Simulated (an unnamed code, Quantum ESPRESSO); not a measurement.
# 1T-ZnCl2, 1 layer: capacitance across a vacuum gap, part 2 of 5

Aim: potential against charge for 1T-ZnCl2, 1 layer facing a metal electrode, and the capacitance that follows.

Quantum ESPRESSO 7.5; plane-wave DFT, LDA, GBRV ultrasoft pseudopotentials; geometry by the unnamed code with PAW datasets.

So far: Starting point; Relaxation with the unnamed code.

## Step 3: Ground state: charge -0.0244 e

ESM with bc3 puts vacuum below and a metal electrode at the cell's upper end, z = c/2, which holds the counter charge and sets the zero of potential. tot_charge counts missing electrons, so a negative value adds electrons. The energies and forces that the log prints for charged cells are not used here.

Level of this step: plane-wave DFT, LDA, GBRV ultrasoft pseudopotentials (Quantum ESPRESSO 7.5).

q0.in

```
&control
  prefix = 'q0'
  outdir = './out'
  pseudo_dir = './pseudo'
  calculation = 'scf'
  tprnfor = .true.
/
&system
  ibrav = 0
  nat = 3
  ntyp = 2
  ecutwfc = 40
  ecutrho = 200
  occupations = 'smearing'
  smearing = 'fd'
  degauss = 0.004
  assume_isolated = 'esm'
  esm_bc = 'bc3'
  tot_charge = -0.0244
/
&electrons
  conv_thr = 1e-08
  mixing_beta = 0.4
  electron_maxstep = 120
  mixing_mode = 'local-TF'
/
ATOMIC_SPECIES
  Cl  35.4500  cl_lda_v1.4.uspp.F.UPF
  Zn  65.3800  zn_lda_v1.uspp.F.UPF
CELL_PARAMETERS angstrom
  3.60078409367048 0.00000000000000 0.00000000000000
  -1.80039204683524 3.11837049866156 -0.00000000000000
  0.00000000000000 -0.00000000000000 18.61184287760000
ATOMIC_POSITIONS crystal
  Cl  0.666666666667 0.333333333333 0.033954647362
  Zn  0.000000000000 -0.000000000000 0.107459046894
  Cl  0.333333333333 0.666666666667 0.180962275497
K_POINTS automatic
  36 36 1 0 0 0
```

The run is started by

```bash
OMP_NUM_THREADS=1 mpirun -n 4 pw.x -nk 4 -in q0.in > q0.out
```

Log:

```text
Program PWSCF v.7.5 starts
[citation notice left out]

     Parallel version (MPI & OpenMP), running on       4 processor cores
     Number of MPI processes:                 4
     Threads/MPI process:                     1

     MPI processes distributed on     1 nodes
[...]
Current dimensions of program PWSCF are:
     Max number of different atomic species (ntypx) = 10
     Max number of k-points (npk) =  40000
     Max angular momentum in pseudopotentials (lmaxx) =  4
     Message from routine setup:
     using ibrav=0 with symmetry is DISCOURAGED, use correct ibrav instead

     K-points division:     npool     =       4
     Subspace diagonalization in iterative solution of the eigenvalue problem:
     a serial algorithm will be used

     G-vector sticks info
     --------------------
     sticks:   dense  smooth     PW     G-vecs:    dense   smooth      PW
     Sum         649     511    151                67527    48363    7943

     Using Slab Decomposition

     bravais-lattice index     =            0
     lattice parameter (alat)  =       6.8045  a.u.
     unit-cell volume          =    1410.2976 (a.u.)^3
     number of atoms/cell      =            3
     number of atomic types    =            2
     number of electrons       =        34.02
     number of Kohn-Sham states=           21
     kinetic-energy cutoff     =      40.0000  Ry
     charge density cutoff     =     200.0000  Ry
     scf convergence threshold =      1.0E-08
     mixing beta               =       0.4000
     number of iterations used =            8  local-TF  mixing
     Exchange-correlation= SLA  PZ   NOGX NOGC
                           (   1   1   0   0   0   0   0)

     Effective Screening Medium Method
     =================================
     Boundary Conditions: Vacuum-Slab-Metal
     total charge in unit cell        =  -0.0244
     grid points for fit at edges     =        4

     celldm(1)=   6.804496  celldm(2)=   0.000000  celldm(3)=   0.000000
     celldm(4)=   0.000000  celldm(5)=   0.000000  celldm(6)=   0.000000

     crystal axes: (cart. coord. in units of alat)
               a(1) = (   1.000000   0.000000   0.000000 )
               a(2) = (  -0.500000   0.866025  -0.000000 )
               a(3) = (   0.000000  -0.000000   5.168831 )

     reciprocal axes: (cart. coord. in units 2 pi/alat)
               b(1) = (  1.000000  0.577350  0.000000 )
               b(2) = ( -0.000000  1.154701  0.000000 )
               b(3) = ( -0.000000  0.000000  0.193467 )

     PseudoPot. # 1 for Cl read from file:
     ./pseudo/cl_lda_v1.4.uspp.F.UPF
     Pseudo is Ultrasoft + core correction, Zval =  7.0
     Generated by new atomic code, or converted to UPF format
     Using radial grid of  909 points,  6 beta functions with:
                l(1) =   0
                l(2) =   0
                l(3) =   1
                l(4) =   1
                l(5) =   2
                l(6) =   2
     Q(r) pseudized with  8 coefficients,  rinner =    1.300   1.300   1.300
                                                       1.300   1.300

     PseudoPot. # 2 for Zn read from file:
     ./pseudo/zn_lda_v1.uspp.F.UPF
     Pseudo is Ultrasoft, Zval = 20.0
     Generated by new atomic code, or converted to UPF format
     Using radial grid of  943 points,  6 beta functions with:
                l(1) =   0
                l(2) =   0
                l(3) =   1
                l(4) =   1
                l(5) =   2
                l(6) =   2
     Q(r) pseudized with  8 coefficients,  rinner =    1.100   1.100   1.100
                                                       1.100   1.100

     atomic species   valence    mass     pseudopotential
     Cl                7.00    35.45000     Cl( 1.00)
     Zn               20.00    65.38000     Zn( 1.00)

      6 Sym. Ops. (no inversion) found

   Cartesian axes

     site n.     atom                  positions (alat units)
         1        Cl     tau(   1) = (   0.5000000   0.2886751   0.1755058  )
         2        Zn     tau(   2) = (   0.0000000   0.0000000   0.5554376  )
         3        Cl     tau(   3) = (  -0.0000000   0.5773503   0.9353633  )

     number of k points=   127  Fermi-Dirac smearing, width (Ry)=  0.0040

     Number of k-points >= 100: set verbosity='high' to print them.

     Dense  grid:    67527 G-vectors     FFT dimensions: (  32,  32, 160)

     Smooth grid:    48363 G-vectors     FFT dimensions: (  27,  27, 144)

     Initial potential from superposition of free atoms

     starting charge      33.9999, renormalised to      34.0244

     negative rho (up, down):  3.033E-02 0.000E+00
     Starting wfcs are   21 randomized atomic wfcs

     Self-consistent Calculation

     iteration #  1     ecut=    40.00 Ry     beta= 0.40
     Davidson diagonalization with overlap
     ethr =  1.00E-02,  avg # of iterations =  7.2

     Threshold (ethr) on eigenvalues was too large:
     Diagonalizing with lowered threshold

     Davidson diagonalization with overlap
     c_bands:  1 eigenvalues not converged
     c_bands:  2 eigenvalues not converged
     c_bands:  1 eigenvalues not converged
     c_bands:  2 eigenvalues not converged
     c_bands:  1 eigenvalues not converged
     c_bands:  1 eigenvalues not converged
     c_bands:  1 eigenvalues not converged
     c_bands:  1 eigenvalues not converged
     c_bands:  1 eigenvalues not converged
     c_bands:  1 eigenvalues not converged
     c_bands:  1 eigenvalues not converged
     c_bands:  1 eigenvalues not converged
     ethr =  4.35E-04,  avg # of iterations =  8.0

     negative rho (up, down):  3.190E-02 0.000E+00

     total energy              =    -528.04134934 Ry
     estimated scf accuracy    <       0.14132988 Ry

     iteration #  2     ecut=    40.00 Ry     beta= 0.40
[...]
c_bands:  1 eigenvalues not converged
     c_bands:  1 eigenvalues not converged
     c_bands:  1 eigenvalues not converged
     c_bands:  1 eigenvalues not converged
     c_bands:  1 eigenvalues not converged
[...]
negative rho (up, down):  3.744E-02 0.000E+00

[...]
total energy              =    -528.00265893 Ry
     estimated scf accuracy    <       0.08224486 Ry

     iteration #  3     ecut=    40.00 Ry     beta= 0.40
[...]
iteration # 11     ecut=    40.00 Ry     beta= 0.40
[...]
c_bands:  2 eigenvalues not converged
     c_bands:  1 eigenvalues not converged
     c_bands:  2 eigenvalues not converged
     c_bands:  2 eigenvalues not converged
     c_bands:  1 eigenvalues not converged
     c_bands:  2 eigenvalues not converged
     c_bands:  1 eigenvalues not converged
     c_bands:  1 eigenvalues not converged
     c_bands:  1 eigenvalues not converged
     c_bands:  1 eigenvalues not converged
[...]
negative rho (up, down):  3.015E-02 0.000E+00

[...]
total energy              =    -528.04897496 Ry
     estimated scf accuracy    <       0.00028046 Ry

     iteration # 12     ecut=    40.00 Ry     beta= 0.40
[...]
c_bands:  1 eigenvalues not converged
     c_bands:  1 eigenvalues not converged
     c_bands:  1 eigenvalues not converged
     c_bands:  1 eigenvalues not converged
     c_bands:  2 eigenvalues not converged
     c_bands:  1 eigenvalues not converged
     c_bands:  1 eigenvalues not converged
     c_bands:  2 eigenvalues not converged
     c_bands:  1 eigenvalues not converged
     c_bands:  1 eigenvalues not converged
     c_bands:  1 eigenvalues not converged
     c_bands:  2 eigenvalues not converged
     c_bands:  2 eigenvalues not converged
     c_bands:  1 eigenvalues not converged
     c_bands:  1 eigenvalues not converged
     c_bands:  1 eigenvalues not converged
     c_bands:  2 eigenvalues not converged
     c_bands:  1 eigenvalues not converged
     c_bands:  1 eigenvalues not converged
     c_bands:  1 eigenvalues not converged
     c_bands:  2 eigenvalues not converged
     c_bands:  1 eigenvalues not converged
     c_bands:  1 eigenvalues not converged
     c_bands:  1 eigenvalues not converged
     c_bands:  2 eigenvalues not converged
     c_bands:  1 eigenvalues not converged
     c_bands:  1 eigenvalues not converged
     c_bands:  1 eigenvalues not converged
     c_bands:  1 eigenvalues not converged
     c_bands:  1 eigenvalues not converged
[...]
negative rho (up, down):  2.992E-02 0.000E+00

[...]
total energy              =    -528.04906754 Ry
     estimated scf accuracy    <       0.00000888 Ry

     iteration # 13     ecut=    40.00 Ry     beta= 0.40
[...]
c_bands:  2 eigenvalues not converged
     c_bands:  2 eigenvalues not converged
     c_bands:  1 eigenvalues not converged
     c_bands:  1 eigenvalues not converged
     c_bands:  1 eigenvalues not converged
     c_bands:  1 eigenvalues not converged
     c_bands:  1 eigenvalues not converged
     c_bands:  1 eigenvalues not converged
     c_bands:  2 eigenvalues not converged
     c_bands:  1 eigenvalues not converged
     c_bands:  1 eigenvalues not converged
     c_bands:  1 eigenvalues not converged
     c_bands:  1 eigenvalues not converged
     c_bands:  1 eigenvalues not converged
[...]
negative rho (up, down):  2.978E-02 0.000E+00

[...]
total energy              =    -528.04895017 Ry
     estimated scf accuracy    <       0.00002413 Ry

     iteration # 14     ecut=    40.00 Ry     beta= 0.40
[...]
c_bands:  1 eigenvalues not converged
     c_bands:  1 eigenvalues not converged
     c_bands:  1 eigenvalues not converged
     c_bands:  1 eigenvalues not converged
     c_bands:  1 eigenvalues not converged
     c_bands:  1 eigenvalues not converged
     c_bands:  1 eigenvalues not converged
[...]
negative rho (up, down):  2.966E-02 0.000E+00

[...]
total energy              =    -528.04885640 Ry
     estimated scf accuracy    <       0.00001419 Ry

     iteration # 15     ecut=    40.00 Ry     beta= 0.40
[...]
c_bands:  1 eigenvalues not converged
     c_bands:  1 eigenvalues not converged
[...]
negative rho (up, down):  2.962E-02 0.000E+00

[...]
total energy              =    -528.04885855 Ry
     estimated scf accuracy    <       0.00000199 Ry

     iteration # 16     ecut=    40.00 Ry     beta= 0.40
[...]
c_bands:  1 eigenvalues not converged
[...]
negative rho (up, down):  2.953E-02 0.000E+00

[...]
total energy              =    -528.04882169 Ry
     estimated scf accuracy    <       0.00000225 Ry

     iteration # 17     ecut=    40.00 Ry     beta= 0.40
[...]
negative rho (up, down):  2.946E-02 0.000E+00

[...]
total energy              =    -528.04874995 Ry
     estimated scf accuracy    <       0.00000238 Ry

     iteration # 18     ecut=    40.00 Ry     beta= 0.40
[...]
negative rho (up, down):  2.947E-02 0.000E+00

[...]
total energy              =    -528.04877017 Ry
     estimated scf accuracy    <       0.00000020 Ry

     iteration # 19     ecut=    40.00 Ry     beta= 0.40
[...]
c_bands:  1 eigenvalues not converged
     c_bands:  1 eigenvalues not converged
     c_bands:  2 eigenvalues not converged
     c_bands:  1 eigenvalues not converged
     c_bands:  1 eigenvalues not converged
     c_bands:  1 eigenvalues not converged
     c_bands:  1 eigenvalues not converged
     c_bands:  1 eigenvalues not converged
[...]
negative rho (up, down):  2.949E-02 0.000E+00

[...]
total energy              =    -528.04877747 Ry
     estimated scf accuracy    <       0.00000006 Ry

     iteration # 20     ecut=    40.00 Ry     beta= 0.40
[...]
c_bands:  1 eigenvalues not converged
     c_bands:  1 eigenvalues not converged
[...]
negative rho (up, down):  2.947E-02 0.000E+00

[...]
total energy              =    -528.04878213 Ry
     estimated scf accuracy    <       0.00000003 Ry

     iteration # 21     ecut=    40.00 Ry     beta= 0.40
[...]
negative rho (up, down):  2.946E-02 0.000E+00

[...]
total energy              =    -528.04877835 Ry
     estimated scf accuracy    <       0.00000003 Ry

     iteration # 22     ecut=    40.00 Ry     beta= 0.40
[...]
negative rho (up, down):  2.946E-02 0.000E+00

[...]
End of self-consistent calculation

     Number of k-points >= 100: set verbosity='high' to print the bands.

     the Fermi energy is    -1.7814 ev

!    total energy              =    -528.04878233 Ry
     estimated scf accuracy    <          1.9E-09 Ry
     smearing contrib. (-TS)   =      -0.00019861 Ry
     internal energy E=F+TS    =    -528.04858372 Ry

     The total energy is F=E-TS. E is the sum of the following terms:
     one-electron contribution =   -9675.81490596 Ry
     hartree contribution      =    4835.02463642 Ry
     xc contribution           =     -60.32571004 Ry
     ewald contribution        =    4373.06739585 Ry

     convergence has been achieved in  22 iterations

     negative rho (up, down):  2.946E-02 0.000E+00

     Forces acting on atoms (cartesian axes, Ry/au):

     atom    1 type  1   force =     0.00000000    0.00000000    0.02069614
     atom    2 type  2   force =     0.00000000    0.00000000   -0.00363138
     atom    3 type  1   force =     0.00000000    0.00000000   -0.01703620

     Total force =     0.027051     Total SCF correction =     0.000402

[...]
=------------------------------------------------------------------------------=
   JOB DONE.
=------------------------------------------------------------------------------=
[...]
```

Read from the output:

- Fermi energy: -1.781 eV
- vacuum line at the lower end of the cell, over the Fermi level: 3.848 eV
- slope of the potential above: -0.3933 eV/Å
- vacuum line at the upper end of the cell, over the Fermi level: 1.781 eV

Electrostatic potential energy of an electron; zero at the Fermi level. The potential energy, planar mean by z:

```csv
z (Å),"potential energy, planar mean (eV)"
-9.0,3.85
-8.5,3.85
-8.0,3.85
-7.5,3.85
-7.0,3.85
-6.5,3.85
-6.0,3.85
-5.5,3.85
-5.0,3.85
-4.5,3.85
-4.0,3.85
-3.5,3.85
-3.0,3.85
-2.5,3.85
-2.0,3.84
-1.5,3.82
-1.0,3.68
-0.5,2.92
0.0,-0.988
0.5,-12.2
1.0,-8.98
1.5,-6.14
2.0,-8.79
2.5,-6.18
3.0,-9.10
3.5,-12.5
4.0,-1.26
4.5,2.67
5.0,3.28
5.5,3.24
6.0,3.07
6.5,2.88
7.0,2.69
7.5,2.49
8.0,2.30
8.5,2.10
9.0,1.90
```

The run needed 22 iterations to bring the estimated error under 1e-08 Ry.

Inside the slab this potential holds the local part of the pseudopotentials, which can be repulsive at the nuclei; only its value in the vacuum has a meaning of its own.

Gauss's law asks for a slope of 180.95 q/A = -0.393 eV/Å in the gap; the run gives -0.393.

## Step 4: Self-consistent run: charge -0.0122 e

The charge is stepped; where the run before has converged, its density is the start.

q1.in is the input of step 3 with these lines changed:

```diff
@@ -1,3 +1,3 @@
 &control
-  prefix = 'q0'
+  prefix = 'q1'
   outdir = './out'
@@ -18,3 +18,3 @@
   esm_bc = 'bc3'
-  tot_charge = -0.0244
+  tot_charge = -0.0122
 /
@@ -25,2 +25,3 @@
   mixing_mode = 'local-TF'
+  startingpot = 'file'
 /
```

The run is started by

```bash
cp -r out/q0.save out/q1.save
OMP_NUM_THREADS=1 mpirun -n 4 pw.x -nk 4 -in q1.in > q1.out
```

Log:

```text
[banner, memory and clock lines left out]
Program PWSCF v.7.5 starts
[...]
Message from routine setup:
[...]
number of electrons       =        34.01
     number of Kohn-Sham states=           21
     kinetic-energy cutoff     =      40.0000  Ry
     charge density cutoff     =     200.0000  Ry
[...]
number of k points=   127  Fermi-Dirac smearing, width (Ry)=  0.0040
[...]
Dense  grid:    67527 G-vectors     FFT dimensions: (  32,  32, 160)
[...]
The initial density is read from file :
[...]
negative rho (up, down):  2.945E-02 0.000E+00
     Starting wfcs are   21 randomized atomic wfcs
[...]
negative rho (up, down):  2.941E-02 0.000E+00
[...]
estimated scf accuracy    <       0.00173986 Ry
[...]
negative rho (up, down):  2.939E-02 0.000E+00
[...]
estimated scf accuracy    <       0.00105613 Ry
[...]
negative rho (up, down):  2.936E-02 0.000E+00
[...]
estimated scf accuracy    <       0.00029159 Ry
[...]
negative rho (up, down):  2.930E-02 0.000E+00
[...]
estimated scf accuracy    <       0.00005648 Ry
[...]
negative rho (up, down):  2.915E-02 0.000E+00
[...]
estimated scf accuracy    <       0.00003768 Ry
[...]
negative rho (up, down):  2.916E-02 0.000E+00
[...]
estimated scf accuracy    <       0.00003360 Ry
[...]
negative rho (up, down):  2.924E-02 0.000E+00
[...]
estimated scf accuracy    <       0.00000884 Ry
[...]
negative rho (up, down):  2.928E-02 0.000E+00
[...]
estimated scf accuracy    <       0.00001887 Ry
[...]
negative rho (up, down):  2.936E-02 0.000E+00
[...]
estimated scf accuracy    <       0.00000211 Ry
[...]
negative rho (up, down):  2.944E-02 0.000E+00
[...]
estimated scf accuracy    <       0.00000590 Ry
[...]
negative rho (up, down):  2.946E-02 0.000E+00
[...]
estimated scf accuracy    <       0.00000854 Ry
[...]
negative rho (up, down):  2.945E-02 0.000E+00
[...]
estimated scf accuracy    <       0.00000208 Ry
[...]
negative rho (up, down):  2.946E-02 0.000E+00
[...]
estimated scf accuracy    <       0.00000086 Ry
[...]
negative rho (up, down):  2.947E-02 0.000E+00
[...]
estimated scf accuracy    <       0.00000021 Ry
[...]
negative rho (up, down):  2.946E-02 0.000E+00
[...]
estimated scf accuracy    <       0.00000075 Ry
[...]
negative rho (up, down):  2.947E-02 0.000E+00
[...]
estimated scf accuracy    <       0.00000033 Ry
[...]
negative rho (up, down):  2.947E-02 0.000E+00
[...]
estimated scf accuracy    <       0.00000076 Ry
[...]
negative rho (up, down):  2.947E-02 0.000E+00
[...]
estimated scf accuracy    <       0.00000015 Ry
[...]
negative rho (up, down):  2.946E-02 0.000E+00
[...]
estimated scf accuracy    <       0.00000008 Ry
[...]
negative rho (up, down):  2.946E-02 0.000E+00
[...]
estimated scf accuracy    <       0.00000002 Ry
[...]
negative rho (up, down):  2.946E-02 0.000E+00
[...]
estimated scf accuracy    <       0.00000007 Ry
[...]
negative rho (up, down):  2.947E-02 0.000E+00
[...]
the Fermi energy is    -2.8304 ev
!    total energy              =    -528.04670655 Ry
     estimated scf accuracy    <          9.4E-09 Ry
     smearing contrib. (-TS)   =      -0.00012581 Ry
     internal energy E=F+TS    =    -528.04658074 Ry
[...]
one-electron contribution =   -9673.30520586 Ry
     hartree contribution      =    4832.51046413 Ry
     xc contribution           =     -60.31923486 Ry
     ewald contribution        =    4373.06739585 Ry
     convergence has been achieved in  22 iterations
     negative rho (up, down):  2.947E-02 0.000E+00
[...]
Total force =     0.027908     Total SCF correction =     0.000173
[...]
```

Read from the output:

```
Fermi energy                                                   : -2.830 eV
vacuum line at the lower end of the cell, over the Fermi level : 3.869 eV
slope of the potential above                                   : -0.1966 eV/Å
vacuum line at the upper end of the cell, over the Fermi level : 2.830 eV
```

The electrode's potential over the Fermi level goes from 1.781 to 2.830 eV, the far face's from 3.848 to 3.869 eV.

(Continued in part 3 of 5.)

[Logs are printed without paths, hosts, clocks, repeated set-up lines and the standing remarks that a program may print on its own settings, such as how far it seeks lower states.]

[Hosts, paths, dates, database ids (printed as entryN), source tags and the programs' standing remarks are cut or masked in the printed files.]

[Maps of the electrostatic potential energy from the unnamed code leave out the sawtooth potential of an applied field or a dipole correction, so their vacuum need not be flat; planar profiles and work functions include it.]
